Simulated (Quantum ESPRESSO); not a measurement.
# Al2O3(0001), one Al layer on each face: a series in the number of units, part 8 of 13

Aim: how the results for Al2O3(0001), one Al layer on each face change with the number of units.

Quantum ESPRESSO 7.5; plane-wave DFT, PBE, GBRV ultrasoft pseudopotentials.

So far. Step 11 (Electrostatic potential, 2 units): The slope in the vacuum is 0.100 eV/Å for an applied 0.10 V/Å, as it should be. Step 13 (Relaxation with pw.x, 3 units): The relaxation lowers the energy by 340 meV an atom.

**17. Relaxing the ions, 4 units**

System of this step: Al2O3(0001), one Al layer on each face, 4 units. The cell holds 20 atoms: 8 Al and 12 O. Its edges and angles: a = 4.815 Å, b = 4.815 Å, c = 24.292 Å, α = 90.0°, β = 90.0°, γ = 120.0°. It derives from Al2O3. Vacuum lies along c.

Contents of m2.relax.in:

```
&control
  prefix = 'm2.relax'
  outdir = './out'
  pseudo_dir = './pseudo'
  nstep = 90
  forc_conv_thr = 6e-05
  calculation = 'relax'
  etot_conv_thr = 1e-07
/
&system
  ibrav = 0
  nat = 20
  ntyp = 2
  ecutwfc = 40
  ecutrho = 200
  occupations = 'fixed'
/
&electrons
  conv_thr = 1e-10
  mixing_beta = 0.4
  electron_maxstep = 120
/
&ions
/
ATOMIC_SPECIES
  Al  26.9815  al_pbe_v1.uspp.F.UPF
  O   15.9990  o_pbe_v1.2.uspp.F.UPF
CELL_PARAMETERS angstrom
  4.81477010500000 0.00000000000000 0.00000000000000
  -2.40738505250000 4.16971322504447 0.00000000000000
  0.00000000000000 0.00000000000000 24.29174505675239
ATOMIC_POSITIONS crystal
  Al  0.333333333300 0.666666666700 0.329803700837
  O   0.360666666700 0.333333333300 0.364780482657
  O   0.666666666700 0.027333333300 0.364780482657
  O   0.972666666700 0.639333333300 0.364780482657
  Al  0.000000000000 0.000000000000 0.399757264476
  Al  0.666666666700 0.333333333300 0.419950045733
  O   0.306000000000 0.000000000000 0.454926827552
  O   0.000000000000 0.306000000000 0.454926827552
  O   0.694000000000 0.694000000000 0.454926827552
  Al  0.333333333300 0.666666666700 0.489903609372
  Al  0.000000000000 0.000000000000 0.510096390628
  O   0.027333333300 0.666666666700 0.545073172448
  O   0.333333333300 0.360666666700 0.545073172448
  O   0.639333333300 0.972666666700 0.545073172448
  Al  0.666666666700 0.333333333300 0.580049954267
  Al  0.333333333300 0.666666666700 0.600242735524
  O   0.972666666700 0.333333333300 0.635219517343
  O   0.666666666700 0.639333333300 0.635219517343
  O   0.360666666700 0.027333333300 0.635219517343
  Al  0.000000000000 0.000000000000 0.670196299163
K_POINTS automatic
  6 6 1 0 0 0
```

On the command line:

```bash
$ OMP_NUM_THREADS=1 mpirun -n 8 pw.x -nk 2 -in m2.relax.in > m2.relax.out
```

What it wrote:

```text
[banner, memory and clock lines left out]
Program PWSCF v.7.5 starts
[...]
Message from routine setup:
[...]
number of electrons       =        96.00
     number of Kohn-Sham states=           48
     kinetic-energy cutoff     =      40.0000  Ry
     charge density cutoff     =     200.0000  Ry
[...]
number of k points=     8
[...]
Dense  grid:   157389 G-vectors     FFT dimensions: (  45,  45, 216)
[...]
negative rho (up, down):  4.247E-04 0.000E+00
     Starting wfcs are   80 randomized atomic wfcs
[...]
negative rho (up, down):  4.649E-04 0.000E+00
[...]
estimated scf accuracy    <       6.15506413 Ry
[...]
negative rho (up, down):  5.899E-04 0.000E+00
[...]
estimated scf accuracy    <       0.28689110 Ry
[...]
negative rho (up, down):  6.478E-04 0.000E+00
[...]
estimated scf accuracy    <       0.35576531 Ry
[...]
negative rho (up, down):  6.697E-04 0.000E+00
[...]
estimated scf accuracy    <       0.10062750 Ry
[...]
negative rho (up, down):  7.464E-04 0.000E+00
[...]
estimated scf accuracy    <       0.11527574 Ry
[...]
negative rho (up, down):  7.952E-04 0.000E+00
[...]
estimated scf accuracy    <       0.00850901 Ry
[...]
negative rho (up, down):  8.346E-04 0.000E+00
[...]
estimated scf accuracy    <       0.00145332 Ry
[...]
negative rho (up, down):  8.690E-04 0.000E+00
[...]
estimated scf accuracy    <       0.00007366 Ry
[...]
negative rho (up, down):  8.727E-04 0.000E+00
[...]
estimated scf accuracy    <       0.00004030 Ry
[...]
negative rho (up, down):  8.782E-04 0.000E+00
[...]
estimated scf accuracy    <       0.00000732 Ry
[...]
negative rho (up, down):  8.813E-04 0.000E+00
[...]
estimated scf accuracy    <       0.00000294 Ry
[...]
negative rho (up, down):  8.826E-04 0.000E+00
[...]
estimated scf accuracy    <       0.00000066 Ry
[...]
negative rho (up, down):  8.832E-04 0.000E+00
[...]
estimated scf accuracy    <       0.00000004 Ry
[...]
negative rho (up, down):  8.836E-04 0.000E+00
[...]
estimated scf accuracy    <       0.00000006 Ry
[...]
negative rho (up, down):  8.838E-04 0.000E+00
[...]
estimated scf accuracy    <          2.3E-10 Ry
[...]
negative rho (up, down):  8.840E-04 0.000E+00
[...]
estimated scf accuracy    <          5.6E-09 Ry
[...]
negative rho (up, down):  8.842E-04 0.000E+00
[...]
highest occupied level (ev):     0.7349
!    total energy              =    -443.23545133 Ry
     estimated scf accuracy    <          5.6E-11 Ry
[...]
one-electron contribution =   -5185.94136699 Ry
     hartree contribution      =    2637.60851904 Ry
     xc contribution           =    -123.61959402 Ry
     ewald contribution        =    2228.71699063 Ry
     convergence has been achieved in  17 iterations
     negative rho (up, down):  8.842E-04 0.000E+00
[...]
Total force =     0.446396     Total SCF correction =     0.000017
[...]
negative rho (up, down):  2.360E-03 0.000E+00
[...]
negative rho (up, down):  1.454E-03 0.000E+00
[...]
estimated scf accuracy    <       0.02149343 Ry
[...]
negative rho (up, down):  1.006E-03 0.000E+00
[...]
estimated scf accuracy    <       0.00231961 Ry
[...]
negative rho (up, down):  9.428E-04 0.000E+00
[...]
estimated scf accuracy    <       0.00036131 Ry
[...]
negative rho (up, down):  9.370E-04 0.000E+00
[...]
estimated scf accuracy    <       0.00004908 Ry
[...]
negative rho (up, down):  9.324E-04 0.000E+00
[...]
estimated scf accuracy    <       0.00001262 Ry
[...]
negative rho (up, down):  9.320E-04 0.000E+00
[...]
estimated scf accuracy    <       0.00000238 Ry
[...]
negative rho (up, down):  9.329E-04 0.000E+00
[...]
estimated scf accuracy    <       0.00000062 Ry
[...]
negative rho (up, down):  9.342E-04 0.000E+00
[...]
estimated scf accuracy    <       0.00000005 Ry
[...]
negative rho (up, down):  9.350E-04 0.000E+00
[...]
estimated scf accuracy    <       0.00000004 Ry
[...]
negative rho (up, down):  9.355E-04 0.000E+00
[...]
estimated scf accuracy    <          1.1E-09 Ry
[...]
negative rho (up, down):  9.358E-04 0.000E+00
[...]
estimated scf accuracy    <          1.1E-09 Ry
[...]
negative rho (up, down):  9.363E-04 0.000E+00
[...]
highest occupied level (ev):     0.2938
!    total energy              =    -443.40006994 Ry
     estimated scf accuracy    <          3.0E-11 Ry
[...]
one-electron contribution =   -5178.23875564 Ry
     hartree contribution      =    2633.31630148 Ry
     xc contribution           =    -123.89164915 Ry
     ewald contribution        =    2225.41403337 Ry
     convergence has been achieved in  12 iterations
     negative rho (up, down):  9.363E-04 0.000E+00
[...]
Total force =     0.290571     Total SCF correction =     0.000013
[...]
negative rho (up, down):  3.294E-03 0.000E+00
[...]
negative rho (up, down):  1.722E-03 0.000E+00
[...]
estimated scf accuracy    <       0.01769372 Ry
[...]
negative rho (up, down):  1.247E-03 0.000E+00
[...]
estimated scf accuracy    <       0.00215200 Ry
[...]
negative rho (up, down):  1.083E-03 0.000E+00
[...]
estimated scf accuracy    <       0.00048153 Ry
[...]
negative rho (up, down):  1.058E-03 0.000E+00
[...]
estimated scf accuracy    <       0.00007166 Ry
[...]
negative rho (up, down):  1.049E-03 0.000E+00
[...]
estimated scf accuracy    <       0.00000988 Ry
[...]
negative rho (up, down):  1.046E-03 0.000E+00
[...]
estimated scf accuracy    <       0.00000090 Ry
[...]
negative rho (up, down):  1.047E-03 0.000E+00
[...]
estimated scf accuracy    <       0.00000038 Ry
[...]
negative rho (up, down):  1.048E-03 0.000E+00
[...]
estimated scf accuracy    <       0.00000010 Ry
[...]
negative rho (up, down):  1.048E-03 0.000E+00
[...]
estimated scf accuracy    <          3.5E-09 Ry
[...]
negative rho (up, down):  1.049E-03 0.000E+00
[...]
estimated scf accuracy    <          9.6E-10 Ry
[...]
negative rho (up, down):  1.049E-03 0.000E+00
[...]
highest occupied level (ev):    -0.2712
!    total energy              =    -443.49541269 Ry
     estimated scf accuracy    <          3.9E-11 Ry
[...]
one-electron contribution =   -5172.85044089 Ry
     hartree contribution      =    2629.39795830 Ry
     xc contribution           =    -124.16564113 Ry
     ewald contribution        =    2224.12271104 Ry
     convergence has been achieved in  11 iterations
[...]
estimated scf accuracy    <       0.00000001 Ry
[...]
negative rho (up, down):  1.126E-03 0.000E+00
[...]
estimated scf accuracy    <          1.1E-09 Ry
[...]
negative rho (up, down):  1.126E-03 0.000E+00
[...]
highest occupied level (ev):    -1.2331
!    total energy              =    -443.57858694 Ry
     estimated scf accuracy    <          2.0E-11 Ry
[...]
one-electron contribution =   -5184.13111653 Ry
     hartree contribution      =    2631.83834238 Ry
     xc contribution           =    -124.39443654 Ry
     ewald contribution        =    2233.10862375 Ry
     convergence has been achieved in  12 iterations
     negative rho (up, down):  1.126E-03 0.000E+00
[...]
Total force =     0.073291     Total SCF correction =     0.000010
[...]
negative rho (up, down):  2.453E-03 0.000E+00
[...]
negative rho (up, down):  1.567E-03 0.000E+00
[...]
estimated scf accuracy    <       0.00304131 Ry
[...]
negative rho (up, down):  1.269E-03 0.000E+00
[...]
estimated scf accuracy    <       0.00053905 Ry
[...]
negative rho (up, down):  1.189E-03 0.000E+00
[...]
estimated scf accuracy    <       0.00007566 Ry
[...]
negative rho (up, down):  1.165E-03 0.000E+00
[...]
estimated scf accuracy    <       0.00001362 Ry
[...]
negative rho (up, down):  1.160E-03 0.000E+00
[...]
estimated scf accuracy    <       0.00000149 Ry
[...]
negative rho (up, down):  1.160E-03 0.000E+00
[...]
estimated scf accuracy    <       0.00000023 Ry
[...]
negative rho (up, down):  1.160E-03 0.000E+00
[...]
estimated scf accuracy    <       0.00000001 Ry
[...]
negative rho (up, down):  1.160E-03 0.000E+00
[...]
estimated scf accuracy    <          2.9E-09 Ry
[...]
negative rho (up, down):  1.161E-03 0.000E+00
[...]
estimated scf accuracy    <          2.4E-10 Ry
[...]
negative rho (up, down):  1.161E-03 0.000E+00
[...]
highest occupied level (ev):    -1.4594
!    total energy              =    -443.58502792 Ry
     estimated scf accuracy    <          7.9E-11 Ry
[...]
one-electron contribution =   -5194.38124492 Ry
     hartree contribution      =    2636.30086132 Ry
     xc contribution           =    -124.40580625 Ry
     ewald contribution        =    2238.90116193 Ry
     convergence has been achieved in  10 iterations
     negative rho (up, down):  1.161E-03 0.000E+00
[...]
Total force =     0.052553     Total SCF correction =     0.000031
[...]
negative rho (up, down):  1.433E-03 0.000E+00
[...]
negative rho (up, down):  1.265E-03 0.000E+00
[...]
estimated scf accuracy    <       0.00192802 Ry
[...]
negative rho (up, down):  1.207E-03 0.000E+00
[...]
estimated scf accuracy    <       0.00031702 Ry
[...]
negative rho (up, down):  1.189E-03 0.000E+00
[...]
estimated scf accuracy    <       0.00002254 Ry
[...]
negative rho (up, down):  1.181E-03 0.000E+00
[...]
estimated scf accuracy    <       0.00000325 Ry
[...]
negative rho (up, down):  1.179E-03 0.000E+00
[...]
estimated scf accuracy    <       0.00000035 Ry
[...]
negative rho (up, down):  1.179E-03 0.000E+00
[...]
estimated scf accuracy    <       0.00000005 Ry
[...]
negative rho (up, down):  1.179E-03 0.000E+00
[...]
estimated scf accuracy    <       0.00000002 Ry
[...]
negative rho (up, down):  1.179E-03 0.000E+00
[...]
estimated scf accuracy    <          1.3E-09 Ry
[...]
negative rho (up, down):  1.180E-03 0.000E+00
[...]
estimated scf accuracy    <          1.1E-10 Ry
[...]
negative rho (up, down):  1.180E-03 0.000E+00
[...]
highest occupied level (ev):    -1.5260
!    total energy              =    -443.58866294 Ry
     estimated scf accuracy    <          2.7E-11 Ry
[...]
one-electron contribution =   -5210.70327439 Ry
     hartree contribution      =    2644.25144028 Ry
     xc contribution           =    -124.43489481 Ry
     ewald contribution        =    2247.29806597 Ry
     convergence has been achieved in  10 iterations
     negative rho (up, down):  1.180E-03 0.000E+00
[...]
Total force =     0.033885     Total SCF correction =     0.000018
[...]
negative rho (up, down):  1.211E-03 0.000E+00
[...]
negative rho (up, down):  1.197E-03 0.000E+00
[...]
estimated scf accuracy    <       0.00087472 Ry
[...]
negative rho (up, down):  1.187E-03 0.000E+00
[...]
estimated scf accuracy    <       0.00010164 Ry
[...]
negative rho (up, down):  1.183E-03 0.000E+00
[...]
estimated scf accuracy    <       0.00000880 Ry
[...]
negative rho (up, down):  1.181E-03 0.000E+00
[...]
estimated scf accuracy    <       0.00000145 Ry
[...]
negative rho (up, down):  1.180E-03 0.000E+00
[...]
estimated scf accuracy    <       0.00000014 Ry
[...]
negative rho (up, down):  1.180E-03 0.000E+00
[...]
estimated scf accuracy    <       0.00000001 Ry
[...]
negative rho (up, down):  1.180E-03 0.000E+00
[...]
estimated scf accuracy    <          2.4E-09 Ry
[...]
negative rho (up, down):  1.180E-03 0.000E+00
[...]
estimated scf accuracy    <          1.4E-10 Ry
[...]
negative rho (up, down):  1.180E-03 0.000E+00
[...]
estimated scf accuracy    <       0.00000037 Ry
[...]
negative rho (up, down):  1.169E-03 0.000E+00
[...]
estimated scf accuracy    <       0.00000011 Ry
[...]
negative rho (up, down):  1.169E-03 0.000E+00
[...]
estimated scf accuracy    <       0.00000001 Ry
[...]
negative rho (up, down):  1.169E-03 0.000E+00
[...]
estimated scf accuracy    <          3.6E-10 Ry
[...]
negative rho (up, down):  1.170E-03 0.000E+00
[...]
estimated scf accuracy    <          2.2E-10 Ry
[...]
negative rho (up, down):  1.170E-03 0.000E+00
[...]
estimated scf accuracy    <          1.2E-10 Ry
[...]
negative rho (up, down):  1.170E-03 0.000E+00
[...]
highest occupied level (ev):    -1.6167
!    total energy              =    -443.59322855 Ry
     estimated scf accuracy    <          5.0E-13 Ry
[...]
one-electron contribution =   -5297.15436224 Ry
     hartree contribution      =    2687.30427494 Ry
     xc contribution           =    -124.62737292 Ry
     ewald contribution        =    2290.88423166 Ry
     convergence has been achieved in  11 iterations
     negative rho (up, down):  1.170E-03 0.000E+00
[...]
Total force =     0.012781     Total SCF correction =     0.000003
[...]
negative rho (up, down):  1.194E-03 0.000E+00
[...]
negative rho (up, down):  1.183E-03 0.000E+00
[...]
estimated scf accuracy    <       0.00009629 Ry
[...]
negative rho (up, down):  1.174E-03 0.000E+00
[...]
estimated scf accuracy    <       0.00002106 Ry
[...]
negative rho (up, down):  1.172E-03 0.000E+00
[...]
estimated scf accuracy    <       0.00000184 Ry
[...]
negative rho (up, down):  1.169E-03 0.000E+00
[...]
estimated scf accuracy    <       0.00000052 Ry
[...]
negative rho (up, down):  1.169E-03 0.000E+00
[...]
estimated scf accuracy    <       0.00000015 Ry
[...]
negative rho (up, down):  1.169E-03 0.000E+00
[...]
estimated scf accuracy    <       0.00000001 Ry
[...]
negative rho (up, down):  1.169E-03 0.000E+00
[...]
estimated scf accuracy    <          1.4E-09 Ry
[...]
negative rho (up, down):  1.169E-03 0.000E+00
[...]
estimated scf accuracy    <          4.3E-10 Ry
[...]
negative rho (up, down):  1.169E-03 0.000E+00
[...]
estimated scf accuracy    <          5.9E-11 Ry
[...]
negative rho (up, down):  1.169E-03 0.000E+00
[...]
highest occupied level (ev):    -1.6330
!    total energy              =    -443.59342233 Ry
     estimated scf accuracy    <          8.8E-13 Ry
[...]
one-electron contribution =   -5302.86978732 Ry
     hartree contribution      =    2690.11678822 Ry
     xc contribution           =    -124.63016104 Ry
     ewald contribution        =    2293.78973781 Ry
     convergence has been achieved in  10 iterations
     negative rho (up, down):  1.169E-03 0.000E+00
[...]
```

It took 15 min on 8 MPI ranks of Arm Neoverse N1, shared host; peak memory 1 GiB; 1.9 h of CPU time.

The steps of the relaxation:

| step | energy less that of the first step (eV) | largest force (eV/Å) |
| --- | --- | --- |
| 1 | 0.0000 | 6.6413 |
| 2 | -2.2398 | 4.6735 |
| 3 | -3.5370 | 2.3324 |
| 4 | -4.2991 | 1.1668 |
| 5 | -4.6686 | 0.5855 |
| 6 | -4.7562 | 0.4379 |
| 7 | -4.8057 | 0.3108 |
| 8 | -4.8256 | 0.2304 |
| 9 | -4.8395 | 0.2502 |
| 10 | -4.8522 | 0.2031 |
| 11 | -4.8619 | 0.1402 |
| 12 | -4.8678 | 0.0965 |
| 13 | -4.8704 | 0.0585 |
| 14 | -4.8712 | 0.0224 |
| 15 | -4.8713 | 0.0063 |
| 16 | -4.8713 | 0.0054 |
| 17 | -4.8713 | 0.0040 |
| 18 | -4.8713 | 0.0025 |
| 19 | -4.8713 | 0.0016 |
| 20 | -4.8713 | 0.0009 |

The atoms that moved most (Å):

| atom | dx | dy | dz | length |
| --- | --- | --- | --- | --- |
| Al20 | 0.000 | 0.000 | -0.754 | 0.754 |
| Al1 | 0.000 | 0.000 | 0.754 | 0.754 |
| Al6 | 0.000 | 0.000 | -0.182 | 0.182 |
| Al15 | 0.000 | 0.000 | 0.182 | 0.182 |
| O4 | -0.033 | 0.070 | 0.000 | 0.078 |
| O19 | 0.033 | -0.070 | 0.000 | 0.078 |
| O2 | -0.044 | -0.064 | 0.000 | 0.078 |
| O17 | 0.044 | 0.064 | 0.000 | 0.078 |

The relaxation lowers the energy by 244 meV an atom.

Numbers from this step:

```
free energy                    : -6035.3968 eV
valence top, on the run's zero : -1.617 eV
```

**18. Self-consistent run, 4 units**

Contents of m2.f0.in:

```
&control
  prefix = 'm2.f0'
  outdir = './out'
  pseudo_dir = './pseudo'
  calculation = 'scf'
  tprnfor = .true.
  tefield = .true.
  dipfield = .true.
/
&system
  ibrav = 0
  nat = 20
  ntyp = 2
  ecutwfc = 40
  ecutrho = 200
  occupations = 'fixed'
  edir = 3
  emaxpos = 0.97
  eopreg = 0.04
  eamp = 0.0
  nbnd = 52
/
&electrons
  conv_thr = 1e-09
  mixing_beta = 0.4
  electron_maxstep = 120
  mixing_mode = 'plain'
/
ATOMIC_SPECIES
  Al  26.9815  al_pbe_v1.uspp.F.UPF
  O   15.9990  o_pbe_v1.2.uspp.F.UPF
CELL_PARAMETERS angstrom
  4.81477010500000 0.00000000000000 0.00000000000000
  -2.40738505250000 4.16971322504447 0.00000000000000
  0.00000000000000 0.00000000000000 24.29174505675239
ATOMIC_POSITIONS crystal
  Al  0.333333333300 0.666666666700 0.360848223400
  O   0.343781886600 0.318036310500 0.364769517900
  O   0.681963689500 0.025745576000 0.364769517900
  O   0.974254424000 0.656218113400 0.364769517900
  Al  0.000000000000 0.000000000000 0.400560516100
  Al  0.666666666700 0.333333333300 0.412459877800
  O   0.310275237500 -0.002513842500 0.454156011000
  O   0.002513842500 0.312789080000 0.454156011000
  O   0.687210920000 0.689724762500 0.454156011000
  Al  0.333333333300 0.666666666700 0.491522362400
  Al  0.000000000000 0.000000000000 0.508477637600
  O   0.023058095800 0.669180509200 0.545843989000
  O   0.330819490800 0.353877586700 0.545843989000
  O   0.646122413300 0.976941904200 0.545843989000
  Al  0.666666666700 0.333333333300 0.587540122200
  Al  0.333333333300 0.666666666700 0.599439483900
  O   0.989551446800 0.348630356100 0.635230482100
  O   0.651369643900 0.640921090600 0.635230482100
  O   0.359078909400 0.010448553200 0.635230482100
  Al  0.000000000000 0.000000000000 0.639151776600
K_POINTS automatic
  6 6 1 0 0 0
```

On the command line:

```bash
$ OMP_NUM_THREADS=1 mpirun -n 8 pw.x -nk 2 -in m2.f0.in > m2.f0.out
```

What it wrote:

```text
[banner, memory and clock lines left out]
Program PWSCF v.7.5 starts
[...]
number of electrons       =        96.00
     number of Kohn-Sham states=           52
     kinetic-energy cutoff     =      40.0000  Ry
     charge density cutoff     =     200.0000  Ry
[...]
number of k points=    20
[...]
Dense  grid:   157389 G-vectors     FFT dimensions: (  45,  45, 216)
[...]
negative rho (up, down):  5.152E-04 0.000E+00
[...]
Starting wfcs are   80 randomized atomic wfcs
[...]
negative rho (up, down):  5.806E-04 0.000E+00
[...]
estimated scf accuracy    <       4.90685398 Ry
[...]
negative rho (up, down):  7.236E-04 0.000E+00
[...]
estimated scf accuracy    <       0.16555074 Ry
[...]
negative rho (up, down):  1.050E-03 0.000E+00
[...]
estimated scf accuracy    <       0.06543275 Ry
[...]
negative rho (up, down):  1.154E-03 0.000E+00
[...]
estimated scf accuracy    <       0.01467815 Ry
[...]
negative rho (up, down):  1.144E-03 0.000E+00
[...]
estimated scf accuracy    <       0.00185012 Ry
[...]
negative rho (up, down):  1.144E-03 0.000E+00
[...]
estimated scf accuracy    <       0.00203530 Ry
[...]
negative rho (up, down):  1.156E-03 0.000E+00
[...]
estimated scf accuracy    <       0.00005225 Ry
[...]
negative rho (up, down):  1.160E-03 0.000E+00
[...]
estimated scf accuracy    <       0.00002430 Ry
[...]
negative rho (up, down):  1.163E-03 0.000E+00
[...]
estimated scf accuracy    <       0.00000265 Ry
[...]
negative rho (up, down):  1.164E-03 0.000E+00
[...]
estimated scf accuracy    <       0.00000013 Ry
[...]
negative rho (up, down):  1.165E-03 0.000E+00
[...]
Total length         44.0686 bohr
[...]
estimated scf accuracy    <          8.5E-09 Ry
[...]
negative rho (up, down):  1.167E-03 0.000E+00
[...]
Computed dipole along edir(3) :
        Dipole                0.0000 Ry au,          0.0000 Debye
        Dipole field          0.0000 Ry au,
        Potential amp.       -0.0000 Ry
        Total length         44.0686 bohr
[...]
highest occupied, lowest unoccupied level (ev):    -1.6175    3.0727
!    total energy              =    -443.59348476 Ry
     estimated scf accuracy    <          3.9E-10 Ry
[...]
one-electron contribution =   -5303.61839252 Ry
     hartree contribution      =    2690.54216490 Ry
     xc contribution           =    -124.62524775 Ry
     ewald contribution        =    2294.10799062 Ry
     electric field correction =       0.00000000 Ry
     convergence has been achieved in  12 iterations
     negative rho (up, down):  1.167E-03 0.000E+00
[...]
Total force =     0.000116     Total SCF correction =     0.000020
[...]
```

Run time: 2.2 min. Hardware: 8 MPI ranks; peak memory 1.1 GiB.

This step gave:

```
dipole along the normal              : 0 e·Å
conduction bottom, on the run's zero : 3.073 eV
gap by band count                    : 4.690 eV
```

(Continued in part 9 of 13.)

[Logs are printed without paths, hosts, clocks, repeated set-up lines and the standing remarks that a program may print on its own settings, such as how far it seeks lower states.]

[Hosts, paths, dates, database ids (printed as entryN), source tags and the programs' standing remarks are cut or masked in the printed files.]

[Maps of the electrostatic potential energy from the unnamed code leave out the sawtooth potential of an applied field or a dipole correction, so their vacuum need not be flat; planar profiles and work functions include it.]
